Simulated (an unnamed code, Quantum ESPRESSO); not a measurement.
**AlPd in the L11 ordering: electron–phonon coupling with Quantum ESPRESSO**

What λ does ph.x give for AlPd in the L11 ordering, and how does it hang on the broadening? The first relaxation steps of the session are not shown, so no cell shown is the starting entry, unless a step says so.

Program: the unnamed code and Quantum ESPRESSO 7.5. Level of theory: DFT PBE, scalar-relativistic, plane waves, PAW, in the first sound run; inputs show where later runs differ. Results are calculated unless marked as measured.

The structure was built from a prototype and need not be the compound's stable phase.

### 1. The cell after earlier relaxation steps

It takes space group R-3m (No. 166, trigonal). The conventional cell has a = 2.919 Å, b = 2.919 Å, c = 12.200 Å, α = 90.00°, β = 90.00°, γ = 120.00°. Al has 6 Pd at 2.64 Å and 6 Al at 2.92 Å nearest. Nearest to Pd lie 6 Al at 2.64 Å and 6 Pd at 2.92 Å. Farther neighbours are not listed.

Structure file:

```cif
data_structure
_symmetry_space_group_name_H-M 'R-3m:H'
_symmetry_Int_Tables_number 166
_cell_length_a 2.9194
_cell_length_b 2.9194
_cell_length_c 12.2004
_cell_angle_alpha 90.000
_cell_angle_beta 90.000
_cell_angle_gamma 120.000
_cell_volume 90.05
loop_
_atom_site_label
_atom_site_type_symbol
_atom_site_symmetry_multiplicity
_atom_site_Wyckoff_symbol
_atom_site_fract_x
_atom_site_fract_y
_atom_site_fract_z
_atom_site_occupancy
Al1 Al 3 a 0.00000 0.00000 0.00000 1
Pd1 Pd 3 b 0.66667 0.33333 0.83333 1
```

### 2. Relaxing tightly for phonons

Residual forces and stress shift phonon frequencies, so the cell is relaxed again, with tight thresholds and the mesh and smearing of this input. Earlier relaxation steps are not shown.

Contents of input.yaml:

```yaml
crystal:
  lattice:
    - [3.7242102797, 1.6598532993, 1.6598532993]
    - [1.6598532993, 3.7242102797, 1.6598532993]
    - [1.6598532993, 1.6598532993, 3.7242102797]
  atoms:
    - { symbol: Al, position: [0.0, 0.0, 0.0] }
    - { symbol: Pd, position: [0.5, 0.5, 0.5] }
kpoints:
  mp_grid: { grid: [12, 12, 12] }
hamiltonian:
  xc: pbe
scf:
  occupations: { method: methfessel_paxton, width: 0.2 }
output:
  forces: true
  stress: true
  eigenvalues: true
relax:
  adjacent_minimum: "off"
  f_tol: 0.001
  max_steps: 60
  cell: { stress_tol: 0.01 }
```

Started as:

```sh
$ dft run input.yaml --threads 4 --pin off --max-ram 8192MiB --backend cpu --events-out ev --progress --plain --runs-dir out
```

Numbers of over 12 decimals in the logs are rounded to 6 here.

The program printed:

```text
[the first part of the log is left out]
  E_hartree    = 1129.792684
  E_xc         = -209.563714
  E_vxc        = -242.148735  (∫ρ·V_xc dr)
  E_paw        = -4217.497241  (= ΣΔE_a)
  E_vpaw       = -333.100011  (= ΣTr[D̂ρ^β])
  E_aug_tail   = 0.000199  (compensation charges beyond the density's cutoff)
  E_ewald      = -2311.396069
  E_smearing   = 0.001397  (= −TS)
  E_closure    = 0.000000  (closes the sum)
  Σ components = -7511.783515   (vs F -7511.783515, Δ=0.00e0)
--- Forces (eV/Å), atoms counted from 1 ---
  atom   1  Al     0.00000000    -0.00000000     0.00000000
  atom   2  Pd     0.00000000     0.00000000    -0.00000000
  max |Σ_I F_I| component: 3.31e-29 eV/Å
--- Stress (GPa, compression-positive) ---
       -0.006009       0.001623       0.001623
        0.001623      -0.006009       0.001623
        0.001623       0.001623      -0.006009
  P = ⅓ Tr σ = -0.0060 GPa (-0.060 kbar)
--- Band table (eV; the first three rows and the last of 189) ---
  k-point 0: bands = ["-70.4140", "-36.3254", "-35.9744", "-35.9744", "4.3778", "9.3899", "11.1942", "11.1942", "11.9816", "11.9816", "13.2778", "18.0942", "25.8902", "25.8902", "27.6408"]
  k-point 1: bands = ["-70.4129", "-36.3240", "-35.9856", "-35.9772", "4.5522", "9.5085", "11.0872", "11.3066", "11.5553", "11.9448", "13.8040", "18.2055", "24.2970", "25.2934", "26.7137"]
  k-point 2: bands = ["-70.4100", "-36.3202", "-36.0162", "-35.9848", "5.0650", "9.7913", "10.7636", "11.0427", "11.6127", "11.8601", "14.6644", "18.5584", "21.7507", "24.4954", "25.6072"]
  k-point 188: bands = ["-70.4139", "-36.3272", "-35.9745", "-35.9745", "6.0852", "7.7688", "10.6094", "11.1801", "11.1801", "12.0721", "12.0721", "23.2594", "25.9836", "25.9836", "27.1857"]
--- Relaxed structure (2 steps of the walk, 2 accepted, 1 SCFs on fresh bases) ---
  F+E_penalty+E_count = -7511.78351474 eV   max|allowed force component| = 1.709e-29 eV/Å   (the final SCF, on the basis selected at the relaxed cell)
  cell:  # Å, volume = 30.0205 Å³
    - [3.724081, 1.659526, 1.659526]
    - [1.659526, 3.724081, 1.659526]
    - [1.659526, 1.659526, 3.724081]
  atoms:
    - { symbol: Al, position: [0, 0, 0] }
    - { symbol: Pd, position: [0.500000, 0.500000, 0.500000] }
```

Wall time 6.7 s (4 threads of Arm Neoverse N1, shared host); peak memory 0.38 GiB; 25 s of CPU time.

Little changed from the start: no atom moved by 0.005 Å and no cell edge by 0.1 %.

This step gave:

- pressure: -0.006009 GPa
- volume per atom: 15.01 Å³
- metallic on mesh: yes
- gap on the k-mesh: 0 eV

The largest force is now zero by symmetry and the largest stress component 0.0060 GPa.

### 3. Second program, ground state

ph.x needs a tightly converged ground state on the same k mesh; the cell is that of the step before.

This step: DFT PBE, scalar-relativistic, plane waves, GBRV ultrasoft pseudopotentials (Quantum ESPRESSO 7.5).

Contents of pw.in:

```
&control
   calculation = 'scf'
   prefix = 'x'
   outdir = './tmp'
   pseudo_dir = './pseudo'
   tprnfor = .true.
   tstress = .true.
/
&system
   ibrav = 0
   nat = 2
   ntyp = 2
   ecutwfc = 45.0
   ecutrho = 360.0
   occupations = 'smearing'
   smearing = 'mp'
   degauss = 0.01469973
   nbnd = 19
/
&electrons
   conv_thr = 1.0d-11
   mixing_beta = 0.5
/
ATOMIC_SPECIES
 Al     26.9815  Al.upf
 Pd    106.4200  Pd.upf
CELL_PARAMETERS angstrom
     3.724080794    1.659526414    1.659526414
     1.659526414    3.724080794    1.659526414
     1.659526414    1.659526414    3.724080794
ATOMIC_POSITIONS crystal
 Al     0.000000000   0.000000000   0.000000000
 Pd     0.500000000   0.500000000   0.500000000
K_POINTS automatic
 8 8 8 0 0 0
```

Started as:

```sh
$ OMP_NUM_THREADS=1 mpirun -n 4 pw.x -nk 4 -in pw.in > pw.x.log
```

The program printed:

```text
Program PWSCF v.7.5

     This program is part of the open-source Quantum ESPRESSO suite
     for quantum simulation of materials; please cite
         "P. Giannozzi et al., J. Phys.:Condens. Matter 21 395502 (2009);
         "P. Giannozzi et al., J. Phys.:Condens. Matter 29 465901 (2017);
         "P. Giannozzi et al., J. Chem. Phys. 152 154105 (2020);
     in publications or presentations arising from this work. More details at

     Message from routine setup:
     using ibrav=0 with symmetry is DISCOURAGED, use correct ibrav instead

     G-vector sticks info
     --------------------
     sticks:   dense  smooth     PW     G-vecs:    dense   smooth      PW
     Sum        1243     615    213                23405     8301    1645

     Using Slab Decomposition

     bravais-lattice index     =            0
     lattice parameter (alat)  =       8.3184  a.u.
     unit-cell volume          =     202.5887 (a.u.)^3
     number of atoms/cell      =            2
     number of atomic types    =            2
     number of electrons       =        19.00
     number of Kohn-Sham states=           19
     kinetic-energy cutoff     =      45.0000  Ry
     charge density cutoff     =     360.0000  Ry
     scf convergence threshold =      1.0E-11
     mixing beta               =       0.5000
     number of iterations used =            8  plain     mixing
     Exchange-correlation=  SLA  PW   PBX  PBC
                           (   1   4   3   4   0   0   0)

     celldm(1)=   8.318409  celldm(2)=   0.000000  celldm(3)=   0.000000
     celldm(4)=   0.000000  celldm(5)=   0.000000  celldm(6)=   0.000000

     crystal axes: (cart. coord. in units of alat)
               a(1) = (   0.846014   0.377001   0.377001 )
               a(2) = (   0.377001   0.846014   0.377001 )
               a(3) = (   0.377001   0.377001   0.846014 )

     reciprocal axes: (cart. coord. in units 2 pi/alat)
               b(1) = (  1.629756 -0.502381 -0.502381 )
               b(2) = ( -0.502381  1.629756 -0.502381 )
               b(3) = ( -0.502381 -0.502381  1.629756 )

     PseudoPot. # 1 for Al read from file:
     ./pseudo/Al.upf
     Pseudo is Ultrasoft + core correction, Zval =  3.0
     Using radial grid of  893 points,  3 beta functions with:
                l(1) =   0
                l(2) =   1
                l(3) =   2
     Q(r) pseudized with  8 coefficients,  rinner =    0.900   0.900   0.900
                                                       0.900   0.900

     PseudoPot. # 2 for Pd read from file:
     ./pseudo/Pd.upf
     Pseudo is Ultrasoft + core correction, Zval = 16.0
     Using radial grid of  887 points,  6 beta functions with:
                l(1) =   0
                l(2) =   0
                l(3) =   1
                l(4) =   1
                l(5) =   2
                l(6) =   2
     Q(r) pseudized with  8 coefficients,  rinner =    1.130   1.130   1.130
                                                       1.130   1.130

     atomic species   valence    mass     pseudopotential
     Al                3.00    26.98150     Al( 1.00)
     Pd               16.00   106.42000     Pd( 1.00)

     12 Sym. Ops., with inversion, found

   Cartesian axes

     site n.     atom                  positions (alat units)
         1        Al     tau(   1) = (   0.0000000   0.0000000   0.0000000  )
         2        Pd     tau(   2) = (   0.8000084   0.8000084   0.8000084  )

     number of k points=    65  Methfessel-Paxton smearing, width (Ry)=  0.0147
                       cart. coord. in units 2pi/alat
        k(    1) = (   0.0000000   0.0000000   0.0000000), wk =   0.0039062
        k(    2) = (  -0.0627976  -0.0627976   0.2037195), wk =   0.0234375
        k(    3) = (  -0.1255953  -0.1255953   0.4074389), wk =   0.0234375
        k(    4) = (  -0.1883929  -0.1883929   0.6111584), wk =   0.0234375
        k(    5) = (   0.2511906   0.2511906  -0.8148779), wk =   0.0117188
        k(    6) = (  -0.1255953   0.1409218   0.1409218), wk =   0.0234375
        k(    7) = (  -0.1883929   0.0781242   0.3446413), wk =   0.0468750
        k(    8) = (  -0.2511906   0.0153265   0.5483608), wk =   0.0468750
        k(    9) = (   0.1883929   0.4549100  -0.8776755), wk =   0.0468750
        k(   10) = (   0.1255953   0.3921124  -0.6739560), wk =   0.0468750
        k(   11) = (   0.0627976   0.3293147  -0.4702366), wk =   0.0468750
        k(   12) = (   0.0000000   0.2665171  -0.2665171), wk =   0.0234375
        k(   13) = (  -0.2511906   0.2818436   0.2818436), wk =   0.0234375
        k(   14) = (  -0.3139882   0.2190460   0.4855631), wk =   0.0468750
        k(   15) = (   0.1255953   0.6586295  -0.9404731), wk =   0.0468750
        k(   16) = (   0.0627976   0.5958319  -0.7367537), wk =   0.0468750
[...]
k(   58) = (   0.7842248  -0.8148779  -0.2818436), wk =   0.0234375
        k(   59) = (   0.7842248  -0.5483608  -0.5483608), wk =   0.0234375
        k(   60) = (   0.2343725   0.2343725   0.2343725), wk =   0.0078125
        k(   61) = (   0.6739560   0.6739560  -1.1916637), wk =   0.0234375
        k(   62) = (   0.6111584   0.6111584  -0.9879442), wk =   0.0234375
        k(   63) = (   1.1135395  -0.7520802  -0.7520802), wk =   0.0234375
        k(   64) = (   1.0507419  -0.8148779  -0.5483608), wk =   0.0234375
        k(   65) = (  -0.3124967  -0.3124967  -0.3124967), wk =   0.0039062

     Dense  grid:    23405 G-vectors     FFT dimensions: (  54,  54,  54)

     Smooth grid:     8301 G-vectors     FFT dimensions: (  36,  36,  36)

     Initial potential from superposition of free atoms

     starting charge      18.4975, renormalised to      19.0000

     negative rho (up, down):  7.694E-02 0.000E+00
     Starting wfcs are   16 randomized atomic wfcs +    3 random wfcs

     Self-consistent Calculation

     iteration #  1     ecut=    45.00 Ry     beta= 0.50
     Davidson diagonalization with overlap
     ethr =  1.00E-02,  avg # of iterations =  5.8

     negative rho (up, down):  7.595E-02 0.000E+00

     total energy              =    -203.33387388 Ry
     estimated scf accuracy    <       4.22452028 Ry

     iteration #  2     ecut=    45.00 Ry     beta= 0.50
     Davidson diagonalization with overlap
     ethr =  1.00E-02,  avg # of iterations =  2.1

     negative rho (up, down):  7.806E-02 0.000E+00

     total energy              =    -205.13886563 Ry
     estimated scf accuracy    <       4.44371703 Ry

     iteration #  3     ecut=    45.00 Ry     beta= 0.50
     Davidson diagonalization with overlap
[...]
28.7610  31.0219  35.3059

          k = 0.2512 0.2512-0.8149 (  1040 PWs)   bands (ev):

   -36.9117 -36.7473 -36.6234   7.9986   8.6514   9.8863  10.1623  10.8539
    12.7063  14.4355  16.9062  20.1449  21.2232  22.7467  24.0194  24.6359
    26.2500  31.1205  36.6433

          k =-0.1256 0.1409 0.1409 (  1020 PWs)   bands (ev):

   -36.9298 -36.6065 -36.5882   4.2344   9.0654  10.3762  10.6908  10.8784
    11.3722  13.3714  18.1901  22.8045  23.8996  25.6331  27.4230  28.8216
    31.0425  31.2462  31.5115

          k =-0.1884 0.0781 0.3446 (  1023 PWs)   bands (ev):

   -36.9246 -36.6453 -36.6012   5.0289   9.4113   9.9072  10.2932  11.1359
    11.4382  13.9943  19.1305  20.5961  21.3284  25.4825  27.3740  27.4319
    28.6512  32.8638  34.2418

          k =-0.2512 0.0153 0.5484 (  1032 PWs)   bands (ev):

   -36.9171 -36.6978 -36.6217   6.4271   9.1755   9.9386  10.2276  10.8258
    12.2060  14.8845  16.9358  20.1595  21.2260  23.6109  24.3278  26.8670
    29.9659  31.4659  33.5787

          k = 0.1884 0.4549-0.8777 (  1032 PWs)   bands (ev):

[...]
26.8832  33.2225  34.5436

          k = 0.1256 0.3921-0.6740 (  1035 PWs)   bands (ev):

[...]
28.4722  33.1376  34.9860

          k = 0.0628 0.3293-0.4702 (  1030 PWs)   bands (ev):

[...]
31.0126  32.5633  33.4867

          k = 0.0000 0.2665-0.2665 (  1028 PWs)   bands (ev):

[...]
28.8219  32.7276  34.6038

          k =-0.2512 0.2818 0.2818 (  1026 PWs)   bands (ev):

[...]
31.0920  32.1577  32.8464

          k =-0.3140 0.2190 0.4856 (  1038 PWs)   bands (ev):

[...]
30.6503  32.1090  34.1145

          k = 0.1256 0.6586-0.9405 (  1037 PWs)   bands (ev):

[...]
30.3058  30.5966  34.2450

          k = 0.0628 0.5958-0.7368 (  1038 PWs)   bands (ev):

[...]
30.0348  32.2837  34.1579

          k = 0.0000 0.5330-0.5330 (  1038 PWs)   bands (ev):

[...]
k =-0.3768 0.4228 0.4228 (  1040 PWs)   bands (ev):

[...]
k = 0.0628 0.8623-1.0033 (  1035 PWs)   bands (ev):

[...]
k = 0.0000 0.7996-0.7996 (  1034 PWs)   bands (ev):

[...]
k = 0.5024-0.5637-0.5637 (  1042 PWs)   bands (ev):

[...]
k = 0.0781 0.0781 0.0781 (  1025 PWs)   bands (ev):

[...]
k = 0.0153 0.0153 0.2818 (  1029 PWs)   bands (ev):

[...]
k =-0.0475-0.0475 0.4856 (  1024 PWs)   bands (ev):

[...]
k = 0.3921 0.3921-0.9405 (  1036 PWs)   bands (ev):

[...]
k = 0.3293 0.3293-0.7368 (  1028 PWs)   bands (ev):

[...]
k = 0.2665 0.2665-0.5330 (  1026 PWs)   bands (ev):

[...]
k = 0.2037 0.2037-0.3293 (  1026 PWs)   bands (ev):

[...]
k =-0.0475 0.2190 0.2190 (  1022 PWs)   bands (ev):

[...]
k =-0.1103 0.1562 0.4228 (  1028 PWs)   bands (ev):

[...]
k = 0.3293 0.5958-1.0033 (  1030 PWs)   bands (ev):

[...]
k = 0.2665 0.5330-0.7996 (  1035 PWs)   bands (ev):

[...]
k =-0.1731 0.3600 0.3600 (  1037 PWs)   bands (ev):

[...]
k = 0.7061-0.6265-0.6265 (  1042 PWs)   bands (ev):

[...]
k = 0.6433-0.6893-0.4228 (  1041 PWs)   bands (ev):

[...]
k = 0.5805-0.7521-0.2190 (  1035 PWs)   bands (ev):

[...]
k = 0.5177-0.8149-0.0153 (  1034 PWs)   bands (ev):

[...]
k = 0.5805-0.4856-0.4856 (  1040 PWs)   bands (ev):

[...]
k = 0.5177-0.5484-0.2818 (  1030 PWs)   bands (ev):

[...]
k = 0.4549-0.3446-0.3446 (  1039 PWs)   bands (ev):

[...]
k = 0.1562 0.1562 0.1562 (  1018 PWs)   bands (ev):

[...]
k = 0.0935 0.0935 0.3600 (  1027 PWs)   bands (ev):

[...]
k = 0.5330 0.5330-1.0661 (  1022 PWs)   bands (ev):

[...]
k = 0.4702 0.4702-0.8623 (  1038 PWs)   bands (ev):

[...]
k = 0.4074 0.4074-0.6586 (  1036 PWs)   bands (ev):

[...]
k = 0.0307 0.2972 0.2972 (  1023 PWs)   bands (ev):

[...]
k = 0.4702 0.7368-1.1289 (  1032 PWs)   bands (ev):

[...]
k = 0.4074 0.6740-0.9251 (  1030 PWs)   bands (ev):

[...]
k = 0.3446 0.6112-0.7214 (  1035 PWs)   bands (ev):

[...]
k = 0.9098-0.6893-0.6893 (  1032 PWs)   bands (ev):

[...]
k = 0.8470-0.7521-0.4856 (  1037 PWs)   bands (ev):

[...]
k = 0.7842-0.8149-0.2818 (  1048 PWs)   bands (ev):

[...]
29.1203  30.6115  31.7913

          k = 0.7842-0.5484-0.5484 (  1037 PWs)   bands (ev):

[...]
29.3914  30.6523  31.3777

          k = 0.2344 0.2344 0.2344 (  1030 PWs)   bands (ev):

[...]
29.8011  30.6861  30.6861

          k = 0.6740 0.6740-1.1917 (  1029 PWs)   bands (ev):

[...]
28.8620  29.8290  30.2002

          k = 0.6112 0.6112-0.9879 (  1026 PWs)   bands (ev):

   -36.9234 -36.6651 -36.6028   6.4182   8.6236  10.2577  10.3090  11.1848
    11.4095  11.5986  18.3842  22.3827  23.2922  25.5691  27.1393  28.1959
    29.0758  30.3690  31.9299

          k = 1.1135-0.7521-0.7521 (  1032 PWs)   bands (ev):

   -36.9314 -36.6065 -36.5882   5.6992   7.6937  10.1379  10.4323  10.8578
    11.4163  11.4534  22.1002  23.5565  23.7178  26.3558  27.7348  28.7532
    28.7988  30.2013  30.4571

          k = 1.0507-0.8149-0.5484 (  1026 PWs)   bands (ev):

   -36.9258 -36.6453 -36.6012   6.2263   8.4174  10.1131  10.2591  11.1814
    11.3711  11.4910  20.1785  20.7205  24.9083  25.9992  27.7097  28.5421
    28.8970  29.0358  31.7076

          k =-0.3125-0.3125-0.3125 (  1036 PWs)   bands (ev):

   -36.9346 -36.5821 -36.5821   5.5095   7.1907  10.0467  10.6153  10.6153
    11.5107  11.5107  22.8692  25.5743  25.5743  26.4757  26.4757  27.7500
    28.9404  30.3742  30.3742

     the Fermi energy is    14.0129 ev

!    total energy              =    -205.51292121 Ry
     estimated scf accuracy    <          1.9E-12 Ry
     smearing contrib. (-TS)   =      -0.00042161 Ry
     internal energy E=F+TS    =    -205.51249960 Ry

     The total energy is F=E-TS. E is the sum of the following terms:
     one-electron contribution =     -91.33882422 Ry
     hartree contribution      =      58.34640323 Ry
     xc contribution           =     -35.72419642 Ry
     ewald contribution        =    -136.79588218 Ry

     convergence has been achieved in  11 iterations

     negative rho (up, down):  7.909E-02 0.000E+00

     Forces acting on atoms (cartesian axes, Ry/au):

     atom    1 type  1   force =     0.00000000    0.00000000   -0.00000000
     atom    2 type  2   force =    -0.00000000   -0.00000000    0.00000000

     Total force =     0.000000     Total SCF correction =     0.000000

     Computing stress (Cartesian axis) and pressure

     negative rho (up, down):  7.909E-02 0.000E+00
          total   stress  (Ry/bohr**3)                   (kbar)     P=        0.90
   0.00000612   0.00002830   0.00002830            0.90        4.16        4.16
   0.00002830   0.00000612   0.00002830            4.16        0.90        4.16
   0.00002830   0.00002830   0.00000612            4.16        4.16        0.90

     Writing all to output data dir ./tmp/x.save/ :
     XML data file, charge density, pseudopotentials, collected wavefunctions

   JOB DONE.
```

This step gave:

```
pressure : 0.09000 GPa
```

With these potentials, mesh and smearing the cell is at 0.090 GPa.

(Part 1 of 6 ends here.)

[Logs are printed without paths, hosts, clocks, repeated set-up lines and the standing remarks that a program may print on its own settings, such as how far it seeks lower states.]

[Hosts, paths, dates, database ids (printed as entryN), source tags and the programs' standing remarks are cut or masked in the printed files.]
